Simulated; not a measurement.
# Electroresistance of NbB2/AlN/Mg

Both polarities of the barrier in NbB2/AlN/Mg, relaxed and compared. The lower electrode is NbB2 AlB2(0001), the upper one Mg hcp(0001); the barrier is AlN zinc blende(111) (whole bilayers). In the first transport cell, after relaxation, the nearest pair of electrode and barrier is B–N at 1.58 Å, along the normal, at the lower face and Mg–Al at 3.15 Å, at a slant, at the upper one. All share a net of side 3.11 Å, which strains the lower electrode by +0.0 %, the upper one by -2.5 % and the barrier by +0.0 %, against typed lattice constants near PBE's. The first steps treat the bulk electrodes alone.

Method: PBE DFT, plane waves, PAW files, in the first sound run; inputs show where later runs differ.

## (1) Starting point

The structure is hexagonal, space group P6/mmm (No. 191). The conventional cell has a = 3.110 Å, b = 3.110 Å, c = 3.320 Å, α = 90.00°, β = 90.00°, γ = 120.00°. Nb has 12 B at 2.45 Å nearest. Nearest to B lie 3 B at 1.80 Å and 6 Nb at 2.45 Å. Farther neighbours are not listed.

Structure file:

```cif
data_structure
_symmetry_space_group_name_H-M 'P6/mmm'
_symmetry_Int_Tables_number 191
_cell_length_a 3.1100
_cell_length_b 3.1100
_cell_length_c 3.3200
_cell_angle_alpha 90.000
_cell_angle_beta 90.000
_cell_angle_gamma 120.000
_cell_volume 27.81
loop_
_atom_site_label
_atom_site_type_symbol
_atom_site_symmetry_multiplicity
_atom_site_Wyckoff_symbol
_atom_site_fract_x
_atom_site_fract_y
_atom_site_fract_z
_atom_site_occupancy
Nb1 Nb 1 a 0.00000 0.00000 0.00000 1
B1 B 2 d 0.33333 0.66667 0.50000 1
```

## (2) Layer spacing of the electrode, 3 atoms, electrode NbB2 AlB2(0001)

The electrode is held to the junction's net and relaxed along the normal; its spacing is used for the ideal lead layers.

Input file input.yaml:

```yaml
crystal:
  lattice:
    - [3.11, 0.0, 0.0]
    - [-1.555, 2.6933390058, 0.0]
    - [0.0, 0.0, 3.32]
  atoms:
    - { symbol: Nb, position: [0.0, 0.0, 0.0] }
    - { symbol: B, position: [0.3333333333, 0.6666666667, 0.5] }
    - { symbol: B, position: [0.6666666667, 0.3333333333, 0.5] }
kpoints:
  mp_grid: { grid: [12, 12, 9] }
scf:
  occupations: { method: fermi_dirac, width: 0.1 }
  max_iter: 150
hamiltonian:
  xc: pbe
relax:
  f_tol: 0.01
  max_steps: 40
  cell: { fix: [a, b, angles] }
```

Started as:

```
$ dft run input.yaml --threads 4 --pin off --max-ram 12288MiB --backend cpu --events-out ev --progress --plain --runs-dir out
```

Numbers of over 12 decimals in the logs are rounded to 6 here.

What it wrote:

```text
Engine: dft, x86_64-unknown-linux-gnu
Pseudopotentials: kind: paw
Pseudopotential: Nb, paw, valence charge 13, recommended cutoff 420 eV (normal), Nb.paw
Pseudopotential: B, paw, valence charge 3, recommended cutoff 420 eV (normal), B.paw
Functional definition: PBE
  parameter kappa = 0.804
  parameter beta = 0.066725
  exchange = pbe_x(kappa = kappa, mu = beta*pi^2/3)
  correlation = pbe_c(beta = beta)
Crystal: 3 atoms, lattice volume = 27.809 Å³
Basis set: ecut = 420 eV, 551 PW (Γ), exchange–correlation on 48×48×48 points (8 copies of the dense FFT grid, shifted against one another)
Bands: 14, of which v1, the nominal top of the filled ones, is band 10 counted from 1 (9 counted from 0)
Symmetry: 24 space group operations
Space group: P6/mmm (ITA 191), of the structure as read, at distance tolerance 3.0e-5 Å
k-points: 95 of 1296
Non-local potential: Nb, projectors of the file, l = 0: 3, l = 1: 2, l = 2: 2, l = 3: 1
Non-local potential: B, projectors of the file, l = 0: 2, l = 1: 2, l = 2: 1
PAW form: soft (Blöchl's): semilocal exchange-correlation on the pseudo side does not see the compensation charge
PAW one-centre angular grid: Nb, 590 points (default); XC on 64 Gauss nodes
PAW one-centre angular grid: B, 110 points (default); XC on 64 Gauss nodes
Initial density: superposition of atomic densities (neutral atoms: chi_scale 0, normalization atom), corrected by the library's trained network
Initial wavefunctions: pseudopotential atomic-orbital guess
Functional: x = pbe(κ = 0.804, μ = 0.219515), c = pbe(β = 0.066725)
SCF iter   1: F=—  HF=-4866.324179 eV  |F-HF|=—  |Δ(HF+E_count)|=         —  Δρ=1.37e-3  dr2=2.77e-4  ethr=1.77e-3  ⟨swp⟩=5.2  Hψ=7071  notcnv=0
preconditioner: auto → none  [metal: Δε(μ)=0.024 eV  Ē_g=9.309 eV  σ=0.100 eV  W_gap=0.06  n_scr=8 (ndim 8)  ℏωp=23.4 eV  f_vac=0.000  D(μ)=1.06/eV (n_scr^D=8)  sad-step TF]
SCF iter   2: F=—  HF=-4866.323962 eV  |F-HF|=—  |Δ(HF+E_count)|=   2.17e-4  Δρ=7.97e-4  dr2=1.23e-4  ethr=1.46e-6  ⟨swp⟩=2.0  Hψ=2465  notcnv=0
SCF iter   3: F=—  HF=-4866.323971 eV  |F-HF|=—  |Δ(HF+E_count)|=   9.35e-6  Δρ=2.72e-4  dr2=1.28e-5  ethr=6.45e-7  ⟨swp⟩=2.0  Hψ=2147  notcnv=0
SCF iter   4: F=—  HF=-4866.323967 eV  |F-HF|=—  |Δ(HF+E_count)|=   4.15e-6  Δρ=8.94e-5  dr2=1.05e-6  ethr=6.71e-8  ⟨swp⟩=2.1  Hψ=2140  notcnv=0
SCF iter   5: F=—  HF=-4866.323967 eV  |F-HF|=—  |Δ(HF+E_count)|=   3.59e-7  Δρ=2.74e-5  dr2=1.24e-7  ethr=5.53e-9  ⟨swp⟩=2.0  Hψ=2240  notcnv=0
SCF iter   6: F=-4866.323967 eV  HF=-4866.323967 eV  |F-HF|=6.18e-9  |Δ(HF+E_count)|=   5.33e-8  Δρ=8.08e-6  dr2=8.79e-9  ethr=5.26e-10  ⟨swp⟩=4.0  Hψ=3893  notcnv=0
SCF 1 converged in 6 iterations: F = -4866.323967 eV  dr2 = 8.79e-9
  greatest PAW one-centre occupation: 0.998 electrons in one spin orbital (limit 2), on the Nb atom at site 0 (counted from 0), in its partial waves of l = 0
relax step   1: F+E_penalty+E_count = -4866.32396687 eV  Δ(F+E_penalty+E_count) = +0.000e0 eV  max|allowed force component| = 4.564e-16 eV/Å  Δτ_max = 0.0000 Å  P = +0.435 GPa  Ω = 27.809 Å³  fix = [a, b, alpha, beta, gamma]  reactions: a +0.001, b +0.001 GPa  (6 SCF iters, dr2 threshold 1.00e-7 eV, accepted)
Crystal: 3 atoms, lattice volume = 27.918 Å³
Initial density: handed on by an earlier stage of this run
Initial wavefunctions: those handed on with the density
iter 1 solved again at ethr=9.75e-7 eV; its pass at ethr=3.10e-3 eV (dr2=1.85e-4 eV) is discarded
SCF iter   1: F=—  HF=-4866.324181 eV  |F-HF|=—  |Δ(HF+E_count)|=         —  Δρ=6.07e-4  dr2=1.97e-4  ethr=9.75e-7  ⟨swp⟩=2.0  Hψ=8211  notcnv=0
preconditioner: auto → none  [metal: Δε(μ)=0.027 eV  Ē_g=9.274 eV  σ=0.100 eV  W_gap=0.07  n_scr=8 (ndim 8)  ℏωp=23.3 eV  f_vac=0.000  D(μ)=1.06/eV (n_scr^D=8)]
SCF iter   2: F=—  HF=-4866.324136 eV  |F-HF|=—  |Δ(HF+E_count)|=   4.55e-5  Δρ=2.38e-4  dr2=2.21e-5  ethr=9.75e-7  ⟨swp⟩=2.2  Hψ=1669  notcnv=0
SCF iter   3: F=—  HF=-4866.324130 eV  |F-HF|=—  |Δ(HF+E_count)|=   5.26e-6  Δρ=5.62e-5  dr2=7.38e-7  ethr=1.17e-7  ⟨swp⟩=2.1  Hψ=1594  notcnv=0
iter 4 did not close the SCF: its close was put off for the readings that it lacked (scf_convergence_deferred on its scf_iter line)
SCF iter   4: F=-4866.324130 eV  HF=-4866.324130 eV  |F-HF|=9.42e-10  |Δ(HF+E_count)|=   9.72e-8  Δρ=9.53e-6  dr2=1.16e-8  ethr=3.88e-9  ⟨swp⟩=2.2  Hψ=1816  notcnv=0
iter 5 did not close the SCF: its close was put off for the readings that it lacked (scf_convergence_deferred on its scf_iter line)
SCF iter   5: F=-4866.324130 eV  HF=-4866.324130 eV  |F-HF|=7.00e-11  |Δ(HF+E_count)|=   2.34e-9  Δρ=1.39e-6  dr2=2.87e-10  ethr=6.08e-11  ⟨swp⟩=2.3  Hψ=2165  notcnv=0
SCF iter   6: F=-4866.324130 eV  HF=-4866.324130 eV  |F-HF|=1.82e-12  |Δ(HF+E_count)|=  5.09e-11  Δρ=1.75e-7  dr2=5.86e-12  ethr=1.51e-12  ⟨swp⟩=1.0  Hψ=3681  notcnv=0
SCF 2 converged in 6 iterations: F = -4866.324130 eV  dr2 = 5.86e-12
relax step   2: F+E_penalty+E_count = -4866.32413019 eV  Δ(F+E_penalty+E_count) = -1.633e-4 eV  max|allowed force component| = 1.419e-16 eV/Å  Δτ_max = 0.0000 Å  P = -0.617 GPa  Ω = 27.918 Å³  energy of the carried Pulay correction = -1.349e-4 eV  fix = [a, b, alpha, beta, gamma]  reactions: a -0.717, b -0.717 GPa  (6 SCF iters, dr2 threshold 3.00e-7 eV, accepted)
Crystal: 3 atoms, lattice volume = 27.891 Å³
iter 1 solved again at ethr=5.80e-8 eV; its pass at ethr=3.10e-3 eV (dr2=1.10e-5 eV) is discarded
SCF iter   1: F=—  HF=-4866.324200 eV  |F-HF|=—  |Δ(HF+E_count)|=         —  Δρ=1.47e-4  dr2=1.15e-5  ethr=5.80e-8  ⟨swp⟩=2.0  Hψ=8103  notcnv=0
preconditioner: auto → none  [metal: Δε(μ)=0.025 eV  Ē_g=9.286 eV  σ=0.100 eV  W_gap=0.06  n_scr=8 (ndim 8)  ℏωp=23.3 eV  f_vac=0.000  D(μ)=1.06/eV (n_scr^D=8)]
SCF iter   2: F=—  HF=-4866.324197 eV  |F-HF|=—  |Δ(HF+E_count)|=   2.52e-6  Δρ=5.77e-5  dr2=1.29e-6  ethr=5.80e-8  ⟨swp⟩=2.2  Hψ=1659  notcnv=0
iter 3 did not close the SCF: its close was put off for the readings that it lacked (scf_convergence_deferred on its scf_iter line)
SCF iter   3: F=-4866.324197 eV  HF=-4866.324197 eV  |F-HF|=2.17e-8  |Δ(HF+E_count)|=   3.10e-7  Δρ=1.36e-5  dr2=4.36e-8  ethr=6.80e-9  ⟨swp⟩=2.1  Hψ=1592  notcnv=0
iter 4 did not close the SCF: its close was put off for the readings that it lacked (scf_convergence_deferred on its scf_iter line)
SCF iter   4: F=-4866.324197 eV  HF=-4866.324197 eV  |F-HF|=5.28e-11  |Δ(HF+E_count)|=   6.05e-9  Δρ=2.30e-6  dr2=6.70e-10  ethr=2.30e-10  ⟨swp⟩=2.2  Hψ=1811  notcnv=0
iter 5 did not close the SCF: its close was put off for the readings that it lacked (scf_convergence_deferred on its scf_iter line)
SCF iter   5: F=-4866.324197 eV  HF=-4866.324197 eV  |F-HF|=6.37e-12  |Δ(HF+E_count)|=  1.44e-10  Δρ=3.36e-7  dr2=1.69e-11  ethr=3.53e-12  ⟨swp⟩=2.3  Hψ=2182  notcnv=0
SCF iter   6: F=-4866.324197 eV  HF=-4866.324197 eV  |F-HF|=9.09e-13  |Δ(HF+E_count)|=    0.00e0  Δρ=4.22e-8  dr2=3.62e-13  ethr=1.00e-12  ⟨swp⟩=1.0  Hψ=3040  notcnv=0
SCF 3 converged in 6 iterations: F = -4866.324197 eV  dr2 = 3.62e-13
relax step   3: F+E_penalty+E_count = -4866.32419712 eV  Δ(F+E_penalty+E_count) = -6.693e-5 eV  max|allowed force component| = 1.234e-17 eV/Å  Δτ_max = 0.0000 Å  P = -0.365 GPa  Ω = 27.891 Å³  energy of the carried Pulay correction = -1.023e-4 eV  fix = [a, b, alpha, beta, gamma]  reactions: a -0.545, b -0.545 GPa  (6 SCF iters, dr2 threshold 3.00e-7 eV, accepted)
Initial wavefunctions: pseudopotential atomic-orbital guess (no wavefunctions were taken with the density)
iter 1 solved again at ethr=2.17e-8 eV; its pass at ethr=3.10e-3 eV (dr2=4.12e-6 eV) is discarded
SCF iter   1: F=—  HF=-4866.324307 eV  |F-HF|=—  |Δ(HF+E_count)|=         —  Δρ=1.77e-5  dr2=4.20e-9  ethr=2.17e-8  ⟨swp⟩=3.0  Hψ=10652  notcnv=0
preconditioner: auto → none  [metal: Δε(μ)=0.026 eV  Ē_g=9.285 eV  σ=0.100 eV  W_gap=0.06  n_scr=8 (ndim 8)  ℏωp=23.3 eV  f_vac=0.000  D(μ)=1.06/eV (n_scr^D=8)]
SCF iter   2: F=—  HF=-4866.324308 eV  |F-HF|=—  |Δ(HF+E_count)|=   4.29e-7  Δρ=8.91e-6  dr2=1.04e-9  ethr=2.21e-11  ⟨swp⟩=2.1  Hψ=2206  notcnv=0
iter 3 did not close the SCF: its close was put off for the readings that it lacked (scf_convergence_deferred on its scf_iter line)
SCF iter   3: F=-4866.324308 eV  HF=-4866.324308 eV  |F-HF|=9.09e-12  |Δ(HF+E_count)|=   2.89e-8  Δρ=3.22e-7  dr2=2.43e-11  ethr=5.47e-12  ⟨swp⟩=2.0  Hψ=1871  notcnv=0
iter 4 did not close the SCF: its close was put off for the readings that it lacked (scf_convergence_deferred on its scf_iter line)
SCF iter   4: F=-4866.324308 eV  HF=-4866.324308 eV  |F-HF|=0.00e0  |Δ(HF+E_count)|=  1.82e-12  Δρ=6.37e-8  dr2=6.01e-13  ethr=1.00e-12  ⟨swp⟩=1.0  Hψ=1330  notcnv=0
iter 5 did not close the SCF: its close was put off for the readings that it lacked (scf_convergence_deferred on its scf_iter line)
SCF iter   5: F=-4866.324308 eV  HF=-4866.324308 eV  |F-HF|=9.09e-13  |Δ(HF+E_count)|=    0.00e0  Δρ=2.56e-8  dr2=3.82e-14  ethr=1.00e-12  ⟨swp⟩=1.0  Hψ=1330  notcnv=0
iter 6 did not close the SCF: its close was put off for the readings that it lacked (scf_convergence_deferred on its scf_iter line)
SCF iter   6: F=-4866.324308 eV  HF=-4866.324308 eV  |F-HF|=9.09e-13  |Δ(HF+E_count)|=    0.00e0  Δρ=8.03e-9  dr2=5.66e-15  ethr=1.00e-12  ⟨swp⟩=1.0  Hψ=1330  notcnv=0
SCF iter   7: F=-4866.324308 eV  HF=-4866.324308 eV  |F-HF|=0.00e0  |Δ(HF+E_count)|=    0.00e0  Δρ=1.91e-9  dr2=3.15e-16  ethr=1.00e-12  ⟨swp⟩=2.0  Hψ=3813  notcnv=0
SCF 4 converged in 7 iterations: F = -4866.324308 eV  dr2 = 3.15e-16
relax step   4: F+E_penalty+E_count = -4866.32430767 eV  Δ(F+E_penalty+E_count) = -1.105e-4 eV  max|allowed force component| = 3.701e-17 eV/Å  Δτ_max = 0.0000 Å  P = -0.360 GPa  Ω = 27.891 Å³  fix = [a, b, alpha, beta, gamma]  reactions: a -0.542, b -0.542 GPa  stress off target by 5.64e-3 GPa on what of the cell is left free  SCF on the basis re-selected at this cell (its energy is not comparable with the rows above)  (7 SCF iters)
basis re-selected at this cell: Δ(F+E_penalty+E_count) = -1.105e-4 eV, ΔP = +0.005 GPa vs the last step (what re-selecting the basis moved, of the pressure what is left beyond the Pulay correction that the steps carried, after the strain that the cell walked since its last selection, with what the two solves' SCF thresholds leave and, on support functions, any second-order correction that the steps lacked; it is no m [...]
SCF converged after 7 iterations
Free energy (F): -4866.324308 eV
Harris-Foulkes:  -4866.324308 eV  (|F-HF|=0.00e0)
Internal energy: -4866.290566 eV  (E = F + TS)
E sigma→0 (E₀):  -4866.307437 eV
Entropy (-TS):   -0.033742 eV (-11.247 meV/atom)
Fermi energy:    18.310920 eV
--- Per-component energies (eV) ---
  E_band       = -21.804333
  E_kinetic    = 496.840556
  E_local      = -712.526110  (includes V_loc(G=0)·N_el)
  E_nonlocal   = 140.497190
  E_hartree    = 229.288944
  E_xc         = -242.436182
  E_vxc        = -292.846198  (∫ρ·V_xc dr)
  E_paw        = -3230.285917  (= ΣΔE_a)
  E_vpaw       = -112.347661  (= ΣTr[D̂ρ^β])
  E_aug_tail   = 0.000003  (compensation charges beyond the density's cutoff)
  E_ewald      = -1547.669049
  E_smearing   = -0.033742  (= −TS)
  E_closure    = 0.000000  (closes the sum)
  Σ components = -4866.324308   (vs F -4866.324308, Δ=0.00e0)
--- Forces (eV/Å), atoms counted from 1 ---
  atom   1  Nb     0.00000000    -0.00000000     0.00000000
  atom   2  B      0.00000000     0.00000000     0.00000000
  atom   3  B      0.00000000     0.00000000     0.00000000
  max |Σ_I F_I| component: 5.55e-17 eV/Å
--- Stress (GPa, compression-positive) ---
       -0.542258       0.000000       0.000000
       -0.000000      -0.542258       0.000000
        0.000000       0.000000       0.005635
  P = ⅓ Tr σ = -0.3596 GPa (-3.596 kbar)
--- Relaxed structure (3 steps of the walk, 3 accepted, 1 SCFs on fresh bases) ---
  F+E_penalty+E_count = -4866.32430767 eV   max|allowed force component| = 3.701e-17 eV/Å   (the final SCF, on the basis selected at the relaxed cell)
  cell:  # Å, volume = 27.8915 Å³
    - [3.110000, 0, 0.0]
    - [-1.555000, 2.693339, 0.0]
    - [0.0, 0.0, 3.329814]
  atoms:
    - { symbol: Nb, position: [0, 0, 0.0] }
    - { symbol: B, position: [0.333333, 0.666667, 0.500000] }
    - { symbol: B, position: [0.666667, 0.333333, 0.500000] }
```

Elapsed: 2.2 s, on 4 threads of Intel Xeon Platinum 8223CL at 3.00GHz (Skylake/Cascade Lake), shared host; peak memory 0.39 GiB.

Step by step:

```csv
step,energy less that of the first step (eV),largest force component (eV/Å),pressure (GPa),volume (Å³)
1,0.0000,0.0000,0.43,27.81
2,-0.0002,0.0000,-0.62,27.92
3,-0.0002,0.0000,-0.36,27.89
4*,-0.0003,0.0000,-0.36,27.89
```

Relaxation steps marked * repeat the geometry before them on a plane-wave basis chosen anew for their cell, so energy and pressure can jump there.

Forces are held to the 24 operations that the run works with; a distortion that breaks them can't arise in this run.

```
conventional cell, symmetrised  before  after  change
                         a (Å)   3.110  3.110  +0.0 %
                         b (Å)   3.110  3.110  +0.0 %
                         c (Å)   3.320  3.330  +0.3 %
              volume (Å³/atom)    9.27   9.30  +0.3 %
```

The relaxed structure:

```
Nb B
1.0
     3.11000    0.00000    0.00000
    -1.55500    2.69334    0.00000
     0.00000    0.00000    3.32981
Nb B
1 2
Direct
  0.00000 0.00000 0.00000
  0.33333 0.66667 0.50000
  0.66667 0.33333 0.50000
```

Numbers from this step:

```
free energy  : -4866.3243 eV
Fermi energy : 18.31 eV
pressure     : -0.3596 GPa
```

[end of part 1 of 6]

[Logs are printed without paths, hosts, clocks, repeated set-up lines and the standing remarks that a program may print on its own settings, such as how far it seeks lower states.]

[Hosts, paths, dates, database ids (printed as entryN), source tags and the programs' standing remarks are cut or masked in the printed files.]
